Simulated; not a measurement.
# What other settings do to the phonons of Li3ClO (model cell, started as antiperovskite), part 2 of 2

Which inputs matter for the phonons of Li3ClO (model cell, started as antiperovskite), and which break the run?

DFT PBEsol, scalar-relativistic, plane waves, PAW.

So far, highest frequency on the path or at a solved wavevector (cm⁻¹): step 3 (response at finite wavevector) 657.

## 4. Test: a key typed from memory

The change under test: a key typed from memory. Against the base run the input also has no typed dielectric and Born tensors, no q mesh and a cap on SCF iterations.

input.yaml

```yaml
crystal:
  lattice:
    - [3.839609949, 0.0, 0.0]
    - [0.0, 3.839609949, 0.0]
    - [0.0, 0.0, 3.839609949]
  atoms:
    - { symbol: Cl, position: [0.0, 0.0, 0.0] }
    - { symbol: O, position: [0.5, 0.5, 0.5] }
    - { symbol: Li, position: [0.5, 0.5, 0.0] }
    - { symbol: Li, position: [0.5, 0.0, 0.5] }
    - { symbol: Li, position: [0.0, 0.5, 0.5] }
kpoints:
  mp_grid: { grid: [8, 8, 8] }
hamiltonian:
  xc: pbesol
scf:
  occupations: { method: fixed }
  max_iter: 50
output:
  eigenvalues: true
phonons:
  method: dfpt
  eigenvector: [2, 2, 2]
```

Launch:

```
$ dft run input.yaml --threads 8 --pin off --max-ram 14336MiB --backend cpu --events-out ev --progress --plain --runs-dir out
```

Numbers of over 12 decimals in the logs are rounded to 6 here.

Output:

```text
Error: YAML parse error: error: line 23 column 3: unknown field `eigenvector`, expected one of method, supercell, amplitude, qpath, qmesh, interpolated_qmesh, qpoints, eigenvectors, temperatures, dr2_threshold, exx_dynamical_matrix_threshold, symmetry_images, mixed_precision, dielectric, raman, dynamical_quadrupoles, non_analytic_term, field_mesh, carrier_screening, isolated, response_accuracy, lo_to_directions, rigi [...]
  --> <input>:23:3
   |
21 | phonons:
22 |   method: dfpt
23 |   eigenvector: [2, 2, 2]
   |   ^ unknown field `eigenvector`, expected one of method, supercell, amplitude, qpath, qmesh, interpolated_qmesh, qpoints, eigenvectors, temperatures, dr2_threshold, exx_dynamical_matrix_threshold, symmetry_images, mixed_precision, dielectric, raman, dynamical_quadrupoles, non_analytic_term, field_mesh, carrier_screening, isolated, response_accuracy, lo_to_directions, rigid_motions, displaced_sites, displacement_patterns, masses, electron_phonon_deformation_potentials, third_order, lattice_thermal_conductivity, electrical_resistivity, superconductivity, electron_phonon_force_constants, electron_occupations, carrier_mobility, self_consistent, thermal_expansion, commensurate_couplings
```

Run time: 0.02 s. Hardware: 8 threads of Arm Neoverse V2, shared host; peak memory 0.022 GiB.

The program refused the input before any cycle.

The program's message: “Error: YAML parse error: error: line 23 column 3: unknown field `eigenvector`, expected one of method, supercell, amplitude, qpath, qmesh, interpolated_qmesh, qpoints, eigenvectors, temperatures, dr2_ …”

A key was misspelt on purpose.

## 5. Test: spin polarisation on

The change under test: spin polarisation on. A non-magnetic cell should fall back to the same result. Against the base run the input also has no typed dielectric and Born tensors, no q mesh and Gaussian smearing of 0.05 eV.

Changes to input.yaml since step 4:

```diff
@@ -6,3 +6,3 @@
   atoms:
-    - { symbol: Cl, position: [0.0, 0.0, 0.0] }
+    - { symbol: Cl, position: [0.0, 0.0, 0.0], spin: 1.0 }
     - { symbol: O, position: [0.5, 0.5, 0.5] }
@@ -16,8 +16,9 @@
 scf:
-  occupations: { method: fixed }
-  max_iter: 50
+  occupations: { method: gaussian, width: 0.05 }
 output:
   eigenvalues: true
+  populations: true
+magnetization:
+  spin_polarized: true
 phonons:
   method: dfpt
-  eigenvector: [2, 2, 2]
```

Output:

```text
zone centre: on kpoints.mp_grid the ground state, and the responses unless they are solved on pairs of k-points, stand on 125 of the mesh's 512 k-points, reduced under 8 symmetry operations, with k and −k counted as one. Each operation leaves every solved displacement unchanged or reverses it
[...]
Crystal: 5 atoms, lattice volume = 56.606 Å³
Basis set: ecut = 420 eV, 1141 PW (Γ), exchange–correlation on 54×54×54 points (8 copies of the dense FFT grid, shifted against one another)
Bands: 17, of which v1, the nominal top of the filled ones, is band 11 counted from 1 (10 counted from 0)
Symmetry: 48 space group operations
[...]
k-points: 35 of 512
[...]
Starting moments: Σ|m| = 1 μB on 1 of 5 sites
[...]
SCF 1 converged in 14 iterations: F = -2237.298442 eV  dr2 = 1.12e-11
[...]
Bands: 16, of which v1, the nominal top of the filled ones, is band 11 counted from 1 (10 counted from 0)
k-points: 125 of 512 (irreducible under 8 space group operations)
[...]
Stability of the state it starts from, as read at its close in the collinear treatment: not read negative (Ritz values of 1 − χ₀K, real part plus size of imaginary part, from 0.77 to 0.86, by its mixing steps under the symmetry group of the SCF that read it); its run was given moments
iter 1 solved again at ethr=1.12e-6 eV; its pass at ethr=3.10e-3 eV (dr2=2.47e-4 eV) is discarded
SCF iter   1: F=—  HF=-2237.298443 eV  |F-HF|=—  |Δ(HF+E_count)|=         —  Δρ=8.55e-7 (↑8.55e-7 ↓8.55e-7)  dr2=8.16e-10  dr2_m=0.00e0  M=0.000 μB ∫|m|=0.000 μB  β_m=0.30  ethr=1.12e-6  ⟨swp⟩=2.1  Hψ=13419  notcnv=0
eigensolver tolerance schedule: the retry pair's looser diagonalisation over-reported the residual by 303049.09 of it (diagonalisation noise at an unbounded share of the residual, at the tolerance the schedule requests for it); recorded, not acted on — ethr = c·dr2/N_el stays at c = 1.0e-1
[...]
spin=Collinear: Resta preconditioning applied to the charge; magnetization (m = ρ↑ − ρ↓) channel mixes plain (no charge-response kernel on spin).
SCF iter   2: F=—  HF=-2237.298442 eV  |F-HF|=—  |Δ(HF+E_count)|=   4.87e-7  Δρ=3.30e-7 (↑3.30e-7 ↓3.30e-7)  dr2=1.47e-10  dr2_m=0.00e0  M=0.000 μB ∫|m|=0.000 μB  β_m=0.26  ethr=3.71e-12  ⟨swp⟩=3.2  Hψ=4773  notcnv=0
[...]
SCF iter   5: F=-2237.298442 eV  HF=-2237.298442 eV  |F-HF|=7.28e-12  |Δ(HF+E_count)|=  1.46e-11  Δρ=7.27e-8 (↑7.27e-8 ↓7.27e-8)  dr2=5.60e-12  dr2_m=0.00e0  M=0.000 μB ∫|m|=0.000 μB  ethr=1.00e-12  ⟨swp⟩=4.0  Hψ=6107  notcnv=0
SCF 2 converged in 5 iterations: F = -2237.298442 eV  dr2 = 5.60e-12
[...]
SCF converged after 5 iterations
Magnetization: 0.0000 μB (11.0000 up, 11.0000 down)
Absolute magnetization: 0.0000 μB (∫|ρ↑−ρ↓|)
[...]
Per-site moments (μB) at R_I (Å): [(0.0, 1.119943), (0.0, 0.791920), (0.0, 0.791920), (0.0, 0.791920), (0.0, 0.791920)]
Free energy (F): -2237.298442 eV
[...]
Internal energy: -2237.298442 eV  (E = F + TS)
E sigma→0 (E₀):  -2237.298442 eV
Fermi energy:    5.722250 eV
[...]
--- Band table (eV; the first three rows and the last of 250) ---
  k-point 0 ↑: bands = [... 7 lower, 0.2262, 2.8031, 2.8031, 2.8031, 8.2859, 10.2303, 10.2303, 15.3370, ... 1 higher]
  k-point 1 ↑: bands = [... 7 lower, 0.2998, 2.6844, 2.7353, 2.7353, 8.5557, 10.1416, 10.5947, 14.1380, ... 1 higher]
  k-point 2 ↑: bands = [... 7 lower, 0.5021, 2.4771, 2.5428, 2.5428, 9.1266, 9.9426, 11.6042, 13.0928, ... 1 higher]
  k-point 124 ↓: bands = [... 7 lower, -0.4154, 2.5702, 2.5702, 2.5702, 12.1674, 12.1674, 12.1674, 12.2420, ... 1 higher]
[...]
ASR residual: 3.390e-4 → 0.000e0 eV/Å²; symmetrization residual: 1.266e-6 eV/Å²
  ASR residual per site (eV/Å²): 1.42e-4 2.38e-4 3.39e-4 3.39e-4 3.39e-4
[...]
non-analytic LO–TO correction: not included (Born effective charges unavailable; polar crystals: no LO–TO splitting at Γ)
--- Löwdin populations: 5 sites ---
  site symbol       q [e]    m [muB]
     0     Cl      7.5336     0.0000
     1      O      7.3108     0.0000
     2     Li      2.3089     0.0000
     3     Li      2.3089     0.0000
     4     Li      2.3089     0.0000
  spilling = 0.010397 (of n_electrons = 22.000000)
```

Wall time 11 s (8 threads); peak memory 0.86 GiB.

Numbers from this step:

- gap by spin: 4.748, 4.748 eV
- sum-rule residual before enforcement: 3.39e-4 eV/Å²

Without the LO-TO term. Patterns of degenerate modes are one choice out of their space. The modes at Γ (shares of kinetic energy by element, %):

```tsv
mode	frequency (cm⁻¹)	symmetry	Cl %	O %	Li %
1	0.0	acoustic	49	22	29
2	0.0	acoustic	49	22	29
3	0.0	acoustic	49	22	29
4	151.1	T1u	47	8	45
5	151.1	T1u	48	8	45
6	151.1	T1u	48	8	45
7	223.8	T2u	0	0	100
8	223.8	T2u	0	0	100
9	223.8	T2u	0	0	100
10	372.1	T1u	3	50	46
11	372.1	T1u	3	50	46
12	372.1	T1u	3	50	46
13	557.6	T1u	0	20	80
14	557.6	T1u	0	20	80
15	557.6	T1u	0	20	80
```

With spin polarisation on the modes at Γ move by less than 0.1 cm⁻¹.

## 6. What came out

- highest optical mode at the zone centre (no LO-TO term), base: 558 cm⁻¹
- lowest optical zone-centre mode, base: 151 cm⁻¹
- highest optical mode at the zone centre (no LO-TO term), spin polarisation on: 558 cm⁻¹
- lowest optical zone-centre mode, spin polarisation on: 151 cm⁻¹

With a key typed from memory the run was refused at the start: a misspelt key. With spin polarisation on the modes at Γ move by less than 0.1 cm⁻¹. The starting cell was built on a prototype and not taken from a measurement, so the phase need not exist. These are harmonic frequencies at zero temperature: anharmonic shifts, linewidths and thermal expansion are left out.

[Logs are printed without paths, hosts, clocks, repeated set-up lines and the standing remarks that a program may print on its own settings, such as how far it seeks lower states.]

[Hosts, paths, dates, database ids (printed as entryN), source tags and the programs' standing remarks are cut or masked in the printed files.]
